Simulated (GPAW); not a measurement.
# The (001) face of hcp Ti (7-atom slab): surface electronic structure, part 3 of 3

Wanted: the bands by layer, the work function or ionisation potential, and valence spectra of the (001) face of hcp Ti (7-atom slab).

GPAW 26.7.0; DFT, PBEsol, PAW datasets of GPAW, plane waves, scalar-relativistic.

So far, work function, upper face (eV): step 2 (relaxation) 4.46.

### 3. Bands by layer (continued)

Peaks of A(k,E) at the labelled points: for each region the eleven nearest the zero at most, each over 6 % of that point's highest, and the highest may be left out; weight and spread sum the levels within three half widths or 0.3 eV, so near peaks share levels. Peaks of the spectral function, the first 40 of 42 rows:

| point | weight on | E (eV) | A (1/eV) | weight near the peak | rms spread of levels (eV) |
| --- | --- | --- | --- | --- | --- |
| K | total | -1.3 | 13.52 | 13 | 0.262 |
| K | total | 0.08 | 9.319 | 7 | 0.118 |
| K | top | -1.34 | 3.038 | 3.446 | 0.318 |
| K | top | -0.8 | 1.926 | 2.41 | 0.253 |
| K | top | 0.1 | 2.928 | 2.093 | 0.105 |
| K | middle | -1.28 | 6.689 | 5.397 | 0.18 |
| K | middle | 0 | 3.187 | 2.533 | 0.13 |
| Γ | total | -6 | 2.045 | 2 | 0.199 |
| Γ | total | -5.64 | 2.144 | 2 | 0.199 |
| Γ | total | -5 | 1.972 | 1 | 0 |
| Γ | total | -4.2 | 1.957 | 1 | 0 |
| Γ | total | -3.48 | 2.126 | 2 | 0.255 |
| Γ | total | -2.92 | 2.622 | 3 | 0.316 |
| Γ | total | -0.14 | 4.604 | 4 | 0.23 |
| Γ | total | 0.6 | 14.64 | 11 | 0.145 |
| Γ | top | -5.64 | 0.676 | 0.503 | 0.183 |
| Γ | top | -5 | 0.631 | 0.327 | 0 |
| Γ | top | -4.2 | 0.534 | 0.264 | 0 |
| Γ | top | -3.48 | 0.677 | 0.697 | 0.255 |
| Γ | top | -2.96 | 0.818 | 0.875 | 0.3 |
| Γ | top | -0.16 | 1.707 | 1.123 | 0.21 |
| Γ | top | 0.6 | 4.82 | 3.298 | 0.094 |
| Γ | middle | -6.02 | 1.099 | 0.834 | 0.174 |
| Γ | middle | -5 | 0.68 | 0.342 | 0 |
| Γ | middle | -4.2 | 0.808 | 0.43 | 0 |
| Γ | middle | -3.48 | 0.674 | 0.541 | 0.254 |
| Γ | middle | -2.74 | 1.226 | 0.864 | 0.112 |
| Γ | middle | 0.6 | 4.487 | 3.969 | 0.184 |
| M | total | -2.22 | 7.285 | 7 | 0.192 |
| M | total | -0.88 | 5.775 | 5 | 0.183 |
| M | total | 0.44 | 5.622 | 5 | 0.25 |
| M | total | 1.04 | 5.483 | 5 | 0.251 |
| M | top | -2.24 | 2.132 | 1.915 | 0.176 |
| M | top | -1.14 | 1.4 | 1.513 | 0.28 |
| M | top | 0.42 | 1.907 | 1.573 | 0.188 |
| M | top | 1.04 | 1.111 | 1.165 | 0.248 |
| M | middle | -2.56 | 2.627 | 2.83 | 0.211 |
| M | middle | -2.18 | 2.775 | 2.83 | 0.211 |
| M | middle | -1.54 | 1.307 | 1.387 | 0.417 |
| M | middle | -0.86 | 3.109 | 2.275 | 0.134 |

The planar mean, electrostatic potential oscillates, so the rows of the table below give means over windows of 2.29 Å about each position, cut where the curve ends. Its maxima inside the range that stand out by 2 % of the span (Å: eV): 8.3: -1.62, 10.5: -0.453, 12.9: -0.304, 15.2: -0.304, 17.6: -0.453, 19.7: -1.62. Its minima: 7.3: -19.4, 9.3: -19.3, 11.6: -19.2, 14.0: -19.4, 16.4: -19.2, 18.7: -19.3, 20.8: -19.4.

From the Fermi level. The planar mean, electrostatic potential by z; means over each step:

z (Å), planar mean, electrostatic potential (eV) and a bar from the least value:
```
     1.15        4.4 ##############################
     3.44        4.4 ##############################
     5.72        0.6 ######################
     8.02       -9.7 
    10.30       -8.2 ###
    12.59       -8.1 ####
    14.88       -8.1 ###
    17.18       -8.3 ###
    19.46       -9.7 
    21.75       -4.7 ###########
    24.04        4.3 ##############################
    26.34        4.4 ##############################
```

Table of DOS by E, zero at the Fermi level; read off at these points:

| E (eV) | DOS (states/eV/cell) |
| --- | --- |
| -7.30 | 0 |
| -7.10 | 0 |
| -6.90 | 0 |
| -6.70 | 0 |
| -6.50 | 0 |
| -6.30 | 0.001 |
| -6.10 | 0.065 |
| -5.90 | 0.23 |
| -5.70 | 0.344 |
| -5.50 | 0.537 |
| -5.30 | 0.536 |
| -5.10 | 0.678 |
| -4.90 | 0.787 |
| -4.70 | 0.898 |
| -4.50 | 1.07 |
| -4.30 | 0.874 |
| -4.10 | 1.44 |
| -3.90 | 1.35 |
| -3.70 | 1.59 |
| -3.60 | 1.71 |
| -3.40 | 1.86 |
| -3.20 | 2.46 |
| -3.00 | 2.44 |
| -2.80 | 4.06 |
| -2.60 | 5.38 |
| -2.40 | 6.38 |
| -2.20 | 7.71 |
| -2.00 | 8.59 |
| -1.80 | 9.42 |
| -1.60 | 7.76 |
| -1.40 | 7.10 |
| -1.20 | 8.99 |
| -1.00 | 12.7 |
| -0.80 | 10.8 |
| -0.60 | 11.6 |
| -0.40 | 8.45 |
| -0.20 | 8.45 |
| 0.00 | 9.63 |

Electrostatic potential energy averaged over the atom's compensation charge by atom:

| atom | electrostatic potential energy averaged over the atom's compensation charge (eV) |
| --- | --- |
| Ti1 | -77.1 |
| Ti2 | -76.9 |
| Ti3 | -77.1 |
| Ti4 | -77.1 |
| Ti5 | -77.1 |
| Ti6 | -76.9 |
| Ti7 | -77.1 |

States with weight above 0.08 nearest the zero at K of the zone, within the window kept, -6.0 to 1.1 eV (levels that the program groups as degenerate share a row):

| E (eV) | weight, total | weight, top | weight, middle |
| --- | --- | --- | --- |
| -1.17 | 1.00 | 0.11 | 0.76 |
| -0.81 | 1.00 | 0.42 | 0.15 |
| -0.76 | 1.00 | 0.41 | 0.17 |
| -0.18 | 1.00 | 0.17 | 0.62 |
| -0.06 | 1.00 | 0.28 | 0.36 |
| -0.04 | 1.00 | 0.27 | 0.40 |
| 0.11 | 1.00 | 0.18 | 0.60 |
| 0.12 | 1.00 | 0.49 | 0.02 |
| 0.12 | 1.00 | 0.49 | 0.02 |
| 0.16 | 1.00 | 0.22 | 0.51 |

States with weight above 0.08 nearest the zero at Γ of the zone, within the window kept, -6.0 to 1.1 eV (levels that the program groups as degenerate share a row):

| E (eV) | weight, total | weight, top | weight, middle |
| --- | --- | --- | --- |
| -2.72 | 1.00 | 0.18 | 0.62 |
| -0.21 | 1.00 | 0.41 | 0.13 |
| -0.15 | 1.00 | 0.46 | 0.06 |
| 0.20 | 1.00 | 0.04 | 0.89 |
| 0.33 | 1.00 | 0.22 | 0.48 |
| 0.56 | 2.00 | 0.68 | 0.60 |
| 0.60 | 2.00 | 0.76 | 0.45 |
| 0.61 | 2.00 | 0.67 | 0.62 |
| 0.67 | 2.00 | 0.66 | 0.64 |
| 0.69 | 1.00 | 0.27 | 0.29 |

States with weight above 0.08 nearest the zero at M of the zone, within the window kept, -6.0 to 1.1 eV (levels that the program groups as degenerate share a row):

| E (eV) | weight, total | weight, top | weight, middle |
| --- | --- | --- | --- |
| -1.05 | 1.00 | 0.36 | 0.22 |
| -0.91 | 1.00 | 0.07 | 0.84 |
| -0.81 | 1.00 | 0.12 | 0.70 |
| -0.72 | 1.00 | 0.26 | 0.35 |
| 0.29 | 1.00 | 0.41 | 0.13 |
| 0.40 | 1.00 | 0.42 | 0.13 |
| 0.48 | 1.00 | 0.24 | 0.47 |
| 0.63 | 1.00 | 0.40 | 0.15 |
| 1.01 | 1.00 | 0.10 | 0.77 |
| 1.06 | 1.00 | 0.25 | 0.49 |

The largest force component on a free atom is 0.007 eV/Å, so the atoms are at rest for these settings too.

### 4. Results

```json
{"work function": "4.45 eV", "states held at the top": "0.12 eV at K (49 % on each face); 0.12 eV at K (49 % on each face); -0.15 eV at Γ (46 % on each face)"}
```

What this shows: The Fermi level of the (001) face of hcp Ti (7-atom slab) lies 4.45 eV below the vacuum. 3 levels of weight over 0.3 between −3.0 and 3.0 eV at the labelled points keep to the outer layers (over 36 % in the top region, under 6 % in the middle), as surface states do (in so thin a slab a quantum-well level with a node in the middle can look the same); of these the nearest to the zero is at 0.12 eV (K), an empty state that only inverse or two-photon photoemission would see. Small or evenly spaced maxima in the DOS and spectra can be ripples of the k-mesh or the slab's few quantum-well levels. The slab's own atoms span 13.6 Å, so bulk bands appear as a few quantum-well levels, and states of the two faces can mix.

Measured cost of the runs behind these results (GPAW, PBEsol, Ti, 7 atoms, cutoff 420 eV), all on 4 MPI ranks of Arm Neoverse V2, shared host:

| run | k-mesh | wall time |
| --- | --- | --- |
| relaxation | 12×12×1 | 30 min |
| SCF and bands | 18×18×1 | 10 min |

[Logs are printed without paths, hosts, clocks, repeated set-up lines and the standing remarks that a program may print on its own settings, such as how far it seeks lower states.]

[Hosts, paths, dates, database ids (printed as entryN), source tags and the programs' standing remarks are cut or masked in the printed files.]

[Maps of the electrostatic potential energy from the unnamed code leave out the sawtooth potential of an applied field or a dipole correction, so their vacuum need not be flat; work functions include it.]
